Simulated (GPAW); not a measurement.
# Work function of O/Cu(100) at several levels

Wanted: work functions and dipole of O/Cu(100), with the cost of each level.

Calculated with GPAW 26.7.0; GPAW, PAW setups; slab in vacuum, relaxation, in the first sound run; inputs show where later runs differ.

## 1. The structure

The cell holds 5 atoms: 4 Cu and 1 O. Cell: a = 2.553 Å, b = 2.553 Å, c = 22.229 Å, α = 90.0°, β = 90.0°, γ = 90.0°. Vacuum lies along c.

## 2. Relaxation

The atoms are relaxed first, since the surface dipole, and with it the work function, follows the positions of the outer layers. The lowest 2 atoms are held at bulk positions and keep their forces.

File run.py:

```python
import json
import numpy as np
from ase import Atoms
from ase.constraints import FixAtoms
from ase.optimize import BFGS
from gpaw import GPAW, PW

slab = Atoms(
    ['Cu', 'Cu', 'Cu', 'Cu', 'O'],
    positions=[
        [1.27633, 1.27633, 8.00000],
        [0.00000, 0.00000, 9.80500],
        [1.27633, 1.27633, 11.61000],
        [0.00000, 0.00000, 13.41500],
        [1.27633, 1.27633, 14.22886]],
    cell=[[2.55266, 0.0, 0.0], [0.0, 2.55266, 0.0], [0.0, 0.0, 22.22886]],
    pbc=[True, True, False])

slab.calc = GPAW(mode=PW(500), xc='PBE', kpts={'size': (12, 12, 1), 'gamma': True},
                 occupations={'name': 'fermi-dirac', 'width': 0.1}, nbands='160%',
                 convergence={'density': 1e-05}, maxiter=200,
                 poissonsolver={'dipolelayer': 'xy'},
                 symmetry={'tolerance': 1e-3, 'extra_ids': [1, 1, 0, 0, 0]}, txt='slab.txt')
result = {}
slab.set_constraint(FixAtoms([0, 1]))
path = []
opt = BFGS(slab, maxstep=0.2)
opt.attach(lambda: path.append((slab.get_potential_energy(), slab.positions.tolist(), slab.get_forces().tolist())))
result['relaxed'] = bool(opt.run(fmax=0.03, steps=40))
result['path'] = path
energy = slab.get_potential_energy()
fermi = slab.calc.get_fermi_level()
v = slab.calc.get_electrostatic_potential().mean((0, 1)) - fermi
n = slab.calc.get_pseudo_density().mean((0, 1))
L = slab.cell[2, 2]
z = np.arange(len(v)) * L / len(v)
low, high = slab.positions[:, 2].min(), slab.positions[:, 2].max()
below, above = np.interp([low - 5.8, high + 5.8], z, v)
slopes = [np.interp(x, z, np.gradient(v, z)) for x in (low - 5.8, high + 5.8)]
eps = np.array([[slab.calc.get_eigenvalues(k, s) for k in range(len(slab.calc.get_ibz_k_points()))]
                for s in range(slab.calc.get_number_of_spins())]) - fermi
top, bottom = eps[eps < 0].max(), eps[eps > 0].min()
dipole = slab.get_dipole_moment()[2]
print(f'energy {energy:.4f} eV, Fermi level {fermi:.4f} eV, dipole {dipole:.5f} e A')
print(f'potential 5.8 A off the faces, from the Fermi level: lower {below:.4f} eV, upper {above:.4f} eV')
print(f'slope of the potential there: lower {slopes[0]:.5f}, upper {slopes[1]:.5f} eV/A')
print(f'nearest levels on the mesh: {top:.4f} and {bottom:.4f} eV')
print('magnetic moment', round(slab.get_magnetic_moment(), 3))
result.update(energy=energy, fermi=fermi, dipole=dipole, below=below, above=above, slopes=slopes, edges=[top, bottom],
              z=z.tolist(), v=v.tolist(), n=n.tolist(), positions=slab.positions.tolist(),
              forces=slab.get_forces(apply_constraint=False).tolist(), moments=slab.get_magnetic_moments().tolist())
json.dump(result, open('result.json', 'w'))
```

Command:

```bash
OMP_NUM_THREADS=1 OPENBLAS_NUM_THREADS=1 python run.py
```

The program printed:

```text
Step          Energy          fmax
BFGS:    0      -18.555365        1.224202
BFGS:    1      -18.583436        1.079699
BFGS:    2      -18.676870        0.192401
BFGS:    3      -18.678342        0.118742
BFGS:    4      -18.679258        0.150169
BFGS:    5      -18.681681        0.207104
BFGS:    6      -18.686413        0.271514
BFGS:    7      -18.692769        0.276474
BFGS:    8      -18.696723        0.200878
BFGS:    9      -18.699025        0.131952
BFGS:   10      -18.699601        0.121621
BFGS:   11      -18.700203        0.090672
BFGS:   12      -18.700878        0.041592
BFGS:   13      -18.701181        0.021520
energy -18.6566 eV, Fermi level -0.3178 eV, dipole -0.05734 e A
potential 5.8 A off the faces, from the Fermi level: lower 4.4605 eV, upper 6.0389 eV
slope of the potential there: lower -0.00098, upper -0.00050 eV/A
nearest levels on the mesh: -0.0585 and 0.0159 eV
magnetic moment 0.0
```

Elapsed: 22 min, on 1 thread of Arm Neoverse V1, shared host; peak memory 0.26 GiB.

This run has no spin polarisation, although Cu can carry a moment.

Relaxation path:

```
step  energy less that of the first step (eV)  largest force (eV/Å)
   1                                   0.0000                1.2242
   2                                  -0.0290                1.0797
   3                                  -0.1294                0.1924
   4                                  -0.1318                0.1187
   5                                  -0.1332                0.1502
   6                                  -0.1364                0.2071
   7                                  -0.1419                0.2715
   8                                  -0.1484                0.2765
   9                                  -0.1513                0.2009
  10                                  -0.1520                0.1320
  11                                  -0.1520                0.1216
  12                                  -0.1522                0.0907
  13                                  -0.1525                0.0416
  14                                  -0.1528                0.0215
```

The atoms that moved most (Å):

```
atom     dx     dy     dz  length
 Cu4  0.000  0.000  0.297   0.297
  O5  0.000  0.000  0.085   0.085
```

Final coordinates:

```cif
data_structure
_symmetry_space_group_name_H-M 'P 1'
_symmetry_Int_Tables_number 1
_cell_length_a 2.5527
_cell_length_b 2.5527
_cell_length_c 22.2289
_cell_angle_alpha 90.000
_cell_angle_beta 90.000
_cell_angle_gamma 90.000
_cell_volume 144.84
loop_
_atom_site_label
_atom_site_type_symbol
_atom_site_fract_x
_atom_site_fract_y
_atom_site_fract_z
_atom_site_occupancy
Cu1 Cu 0.50000 0.50000 0.35989 1
Cu2 Cu 0.00000 0.00000 0.44109 1
Cu3 Cu 0.50000 0.50000 0.52237 1
Cu4 Cu 0.00000 0.00000 0.61688 1
O5 O 0.50000 0.50000 0.64394 1
```

Numbers from this step:

```yaml
dipole_along_the_normal: -0.05734 e·Å
levels_nearest_the_fermi_level_on_the_mesh: -0.05852, 0.01593 eV from the Fermi level
upper_work_function: 6.039 eV
lower_work_function: 4.461 eV
```

The electrostatic potential energy of an electron (without an applied field's), less the Fermi level, planar mean oscillates, so the rows of the table below give means over windows of 1 Å about each position, cut where the curve ends. Its maxima inside the range that stand out by 2 % of the span (Å: eV): 8.9: -1.59, 10.7: -1.58, 12.7: -0.0772, 18.4: 6.04. Its minima: 8.0: -15.8, 9.8: -16.2, 11.6: -15.9, 14.2: -19.7.

The electrostatic potential energy of an electron (without an applied field's), less the Fermi level, planar mean by z; means over each step:

z (Å), electrostatic potential energy of an electron (without an applied field's), less the Fermi level, planar mean (eV) and a bar from the least value:
```
        0        4.8 ############################
        1        4.5 ############################
        2        4.5 ############################
        3        4.5 ############################
        4        4.5 ############################
        5        4.4 ############################
        6        4.2 ############################
        7        0.8 #######################
        8      -11.8 ########
        9       -4.3 #################
       10      -11.2 ########
       11       -5.9 ###############
       12       -8.7 ###########
       13       -4.3 #################
       14      -17.9 
       15        1.1 ########################
       16        5.9 ##############################
       17        6.0 ##############################
       18        6.0 ##############################
       19        6.0 ##############################
       20        6.0 ##############################
       21        6.0 ##############################
       22        5.9 ##############################
```

The pseudo valence density, planar mean by z:

```
z (Å)  pseudo valence density, planar mean (e/Å³)
  4.5                                      1.8e-4
  5.0                                      6.2e-4
  5.5                                     0.00223
  6.0                                     0.00798
  6.5                                      0.0281
  7.0                                       0.108
  7.5                                       0.556
  8.0                                        2.04
  8.5                                       0.591
  9.0                                       0.324
  9.5                                        1.16
 10.0                                        1.62
 10.5                                       0.372
 11.0                                       0.447
 11.5                                        1.91
 12.0                                       0.855
 12.5                                       0.224
 13.0                                       0.314
 13.5                                        1.63
 14.0                                        1.88
 14.5                                        1.07
 15.0                                       0.231
 15.5                                      0.0356
 16.0                                     0.00553
 16.5                                      9.0e-4
 17.0                                      1.6e-4
```

The relaxation lowered the energy of the cell by 0.153 eV (energies extrapolated to zero smearing; the optimiser's log prints free energies). The largest force left on a free atom is 0.022 eV/Å.

## 3. Plane waves, PBE

The work function is the vacuum plateau of the electrostatic potential less the Fermi level; a dipole layer lets the two faces have plateaus of their own.

This step: GPAW, PAW setups; slab in vacuum (GPAW 26.7.0).

Edit run.py of step 2 so:

```diff
@@ -3,4 +3,2 @@
 from ase import Atoms
-from ase.constraints import FixAtoms
-from ase.optimize import BFGS
 from gpaw import GPAW, PW
@@ -12,5 +10,5 @@
         [0.00000, 0.00000, 9.80500],
-        [1.27633, 1.27633, 11.61000],
-        [0.00000, 0.00000, 13.41500],
-        [1.27633, 1.27633, 14.22886]],
+        [1.27633, 1.27633, 11.61179],
+        [-0.00000, 0.00000, 13.71249],
+        [1.27633, 1.27633, 14.31403]],
     cell=[[2.55266, 0.0, 0.0], [0.0, 2.55266, 0.0], [0.0, 0.0, 22.22886]],
@@ -22,10 +20,4 @@
                  poissonsolver={'dipolelayer': 'xy'},
-                 symmetry={'tolerance': 1e-3, 'extra_ids': [1, 1, 0, 0, 0]}, txt='slab.txt')
+                 symmetry={'tolerance': 1e-3}, txt='slab.txt')
 result = {}
-slab.set_constraint(FixAtoms([0, 1]))
-path = []
-opt = BFGS(slab, maxstep=0.2)
-opt.attach(lambda: path.append((slab.get_potential_energy(), slab.positions.tolist(), slab.get_forces().tolist())))
-result['relaxed'] = bool(opt.run(fmax=0.03, steps=40))
-result['path'] = path
 energy = slab.get_potential_energy()
```

The program printed:

```text
energy -18.6566 eV, Fermi level -0.3179 eV, dipole -0.05736 e A
potential 5.8 A off the faces, from the Fermi level: lower 4.4605 eV, upper 6.0390 eV
slope of the potential there: lower -0.00096, upper -0.00050 eV/A
nearest levels on the mesh: -0.0585 and 0.0159 eV
magnetic moment 0.0
```

Run time: 2.5 min. Hardware: 1 thread; peak memory 0.25 GiB.

This step gave:

```
dipole along the normal                    : -0.05736 e·Å
levels nearest the Fermi level on the mesh : -0.05849, 0.01592 eV from the Fermi level
```

The electrostatic potential energy of an electron (without an applied field's), less the Fermi level, planar mean oscillates, so the rows of the table below give means over windows of 1 Å about each position, cut where the curve ends. Its maxima inside the range that stand out by 2 % of the span (Å: eV): 8.9: -1.59, 10.7: -1.58, 12.7: -0.0773, 18.4: 6.04. Its minima: 8.0: -15.8, 9.8: -16.2, 11.6: -15.9, 14.2: -19.7.

Table of electrostatic potential energy of an electron (without an applied field's), less the Fermi level, planar mean by z; means over each step:

```
z (Å)  electrostatic potential energy of an electron (without an applied field's), less the Fermi level, planar mean (eV)
    0                                                                                                                4.76
    1                                                                                                                4.46
    2                                                                                                                4.46
    3                                                                                                                4.46
    4                                                                                                                4.46
    5                                                                                                                4.43
    6                                                                                                                4.17
    7                                                                                                               0.797
    8                                                                                                               -11.8
    9                                                                                                               -4.26
   10                                                                                                               -11.2
   11                                                                                                               -5.88
   12                                                                                                               -8.75
   13                                                                                                               -4.27
   14                                                                                                               -17.9
   15                                                                                                                1.11
   16                                                                                                                5.91
   17                                                                                                                6.04
   18                                                                                                                6.04
   19                                                                                                                6.04
   20                                                                                                                6.04
   21                                                                                                                6.04
   22                                                                                                                5.90
```

The pseudo valence density, planar mean oscillates, so the rows of the table below give means over windows of 1.85 Å about each position, cut where the curve ends. Its maxima inside the range that stand out by 2 % of the span (Å: e/Å³): 8.0: 2.10, 9.8: 2.12, 11.7: 2.07, 13.7: 2.33. Its minima: 8.9: 0.304, 10.7: 0.307, 12.6: 0.199.

The pseudo valence density, planar mean by z; means over each step:

```
z (Å)  pseudo valence density, planar mean (e/Å³)
 2.78                                      5.6e-6
 4.63                                      5.4e-4
 6.48                                      0.0671
 8.33                                       0.915
10.18                                       0.925
12.03                                       0.867
13.88                                        1.30
15.73                                      0.0737
17.58                                      9.0e-5
```

Force by atom:

```
atom  x (eV/Å)  y (eV/Å)  z (eV/Å)    size
 Cu1    0.0000    0.0000    0.0421  0.0421
 Cu2    0.0000    0.0000   -0.0768  0.0768
 Cu3    0.0000    0.0000   -0.0024  0.0024
 Cu4    0.0000    0.0000    0.0215  0.0215
  O5    0.0000    0.0000   -0.0129  0.0129
```

The potential is flat to 9.6e-4 eV/Å where it is read, so the vacuum is wide enough.

## 4. Self-consistent run: xc = "RPBE"

The same geometry under RPBE, to see how far the functional moves the levels against the vacuum.

Edit run.py of step 3 so:

```diff
@@ -16,3 +16,3 @@
 
-slab.calc = GPAW(mode=PW(500), xc='PBE', kpts={'size': (12, 12, 1), 'gamma': True},
+slab.calc = GPAW(mode=PW(500), xc='RPBE', kpts={'size': (12, 12, 1), 'gamma': True},
                  occupations={'name': 'fermi-dirac', 'width': 0.1}, nbands='160%',
```

The program printed:

```text
energy -16.3695 eV, Fermi level -0.1503 eV, dipole -0.05749 e A
potential 5.8 A off the faces, from the Fermi level: lower 4.2817 eV, upper 5.8637 eV
slope of the potential there: lower -0.00098, upper -0.00049 eV/A
nearest levels on the mesh: -0.0641 and 0.0173 eV
magnetic moment 0.0
```

Run time: 2.1 min. Hardware: 1 thread; peak memory 0.25 GiB.

Numbers from this step:

| Quantity | Value |
| --- | --- |
| dipole along the normal | -0.05749 e·Å |
| levels nearest the Fermi level on the mesh | -0.06407, 0.01734 eV from the Fermi level |
| upper work function | 5.864 eV |
| lower work function | 4.282 eV |

The electrostatic potential energy of an electron (without an applied field's), less the Fermi level, planar mean oscillates, so the rows of the table below give means over windows of 1 Å about each position, cut where the curve ends. Its maxima inside the range that stand out by 2 % of the span (Å: eV): 8.9: -1.76, 10.7: -1.75, 12.7: -0.254, 18.4: 5.86. Its minima: 8.0: -15.9, 9.8: -16.3, 11.6: -16.1, 14.2: -19.8.

Table of electrostatic potential energy of an electron (without an applied field's), less the Fermi level, planar mean by z; means over each step:

z (Å), electrostatic potential energy of an electron (without an applied field's), less the Fermi level, planar mean (eV) and a bar from the least value:
```
        0        4.6 ############################
        1        4.3 ############################
        2        4.3 ############################
        3        4.3 ############################
        4        4.3 ############################
        5        4.3 ############################
        6        4.0 ############################
        7        0.6 #######################
        8      -11.9 ########
        9       -4.4 #################
       10      -11.4 ########
       11       -6.0 ###############
       12       -8.9 ###########
       13       -4.4 #################
       14      -18.0 
       15        1.0 ########################
       16        5.7 ##############################
       17        5.9 ##############################
       18        5.9 ##############################
       19        5.9 ##############################
       20        5.9 ##############################
       21        5.9 ##############################
       22        5.7 ##############################
```

The pseudo valence density, planar mean oscillates, so the rows of the table below give means over windows of 1.85 Å about each position, cut where the curve ends. Its maxima inside the range that stand out by 2 % of the span (Å: e/Å³): 8.0: 2.10, 9.8: 2.12, 11.7: 2.07, 13.7: 2.33. Its minima: 8.9: 0.303, 10.7: 0.306, 12.6: 0.198.

Pseudo valence density, planar mean against z; means over each step:

z (Å), pseudo valence density, planar mean (e/Å³) and a bar:
```
     2.78       0.00 
     4.63       0.00 
     6.48       0.07 ##
     8.33       0.92 #####################
    10.18       0.92 #####################
    12.03       0.87 ####################
    13.88       1.30 ##############################
    15.73       0.07 ##
    17.58       0.00
```

Force by atom:

```
atom  x (eV/Å)  y (eV/Å)  z (eV/Å)   size
 Cu1     0.000     0.000    -0.175  0.175
 Cu2     0.000     0.000    -0.077  0.077
 Cu3     0.000     0.000     0.054  0.054
 Cu4     0.000     0.000    -0.098  0.098
  O5     0.000     0.000     0.269  0.269
```

The upper face's work function is 5.864 eV, against 6.039 eV in the first plane-wave PBE run at this geometry.

[end of part 1 of 3]

[Logs are printed without paths, hosts, clocks, repeated set-up lines and the standing remarks that a program may print on its own settings, such as how far it seeks lower states.]

[Hosts, paths, dates, database ids (printed as entryN), source tags and the programs' standing remarks are cut or masked in the printed files.]
